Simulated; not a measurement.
Computed results, one entry a study.

```xyz
5
Lattice="3.029 0.000 0.000 -1.515 2.623 0.000 0.000 0.000 32.600" Properties=species:S:1:pos:R:3 subject="Ti2CO2 monolayer: phonons and vibrational spectra" method="DFT PBE, scalar-relativistic, plane waves, PAW" program="unnamed code" settings_of_one_run="cutoff 420 eV, 20×20×1 k-mesh, 4×4×1 q-mesh, fixed occupations" cost="2 runs, 16 min in all on 8 threads of Arm Neoverse V2, shared host (the runs of this entry)" notes="This run has no spin polarisation, although Ti can carry a moment. Values taken over the cell’s volume include its vacuum. The program’s warnings: phonon interpolation lacks quadrupole term and symmetry narrowed by fft grid. In a sheet or slab the interpolated bending branch near Γ is rough, since the rotational sum rule isn’t imposed. The starting cell was built on a prototype and not taken from a measurement. These are harmonic frequencies at zero temperature: anharmonic shifts, linewidths and thermal expansion are left out." space_group_within_0p01_a="P-3m1" area_per_atom="1.59 Å²" gap_on_the_k_mesh="0.335 eV" highest_optical_mode_at_the_zone_centre_no_lo_to_term="748 cm⁻¹" lowest_optical_zone_centre_mode="127 cm⁻¹" largest_born_charge_third_of_the_trace="4.82 e" lowest_mode_on_the_q_mesh_acoustic_modes_at_gamma_apart="125 cm⁻¹" highest_frequency_on_the_path_or_at_a_solved_wavevector="748 cm⁻¹" zero_point_energy_per_atom="72.5 meV" heat_capacity_at_300_k="18.4 J/(mol atoms K)" vibrational_entropy_at_300_k="16.3 J/(mol atoms K)" imaginary_modes_on_the_4x4x1_q_mesh="none"
C     0.000    0.000   10.000
Ti    0.000    1.749   11.307
Ti    1.515    0.874    8.693
O     1.515    0.874   12.213
O     0.000    1.749    7.787
```

[Logs are printed without paths, hosts, clocks, repeated set-up lines and the standing remarks that a program may print on its own settings, such as how far it seeks lower states.]

[Hosts, paths, dates, database ids (printed as entryN), source tags and the programs' standing remarks are cut or masked in the printed files.]
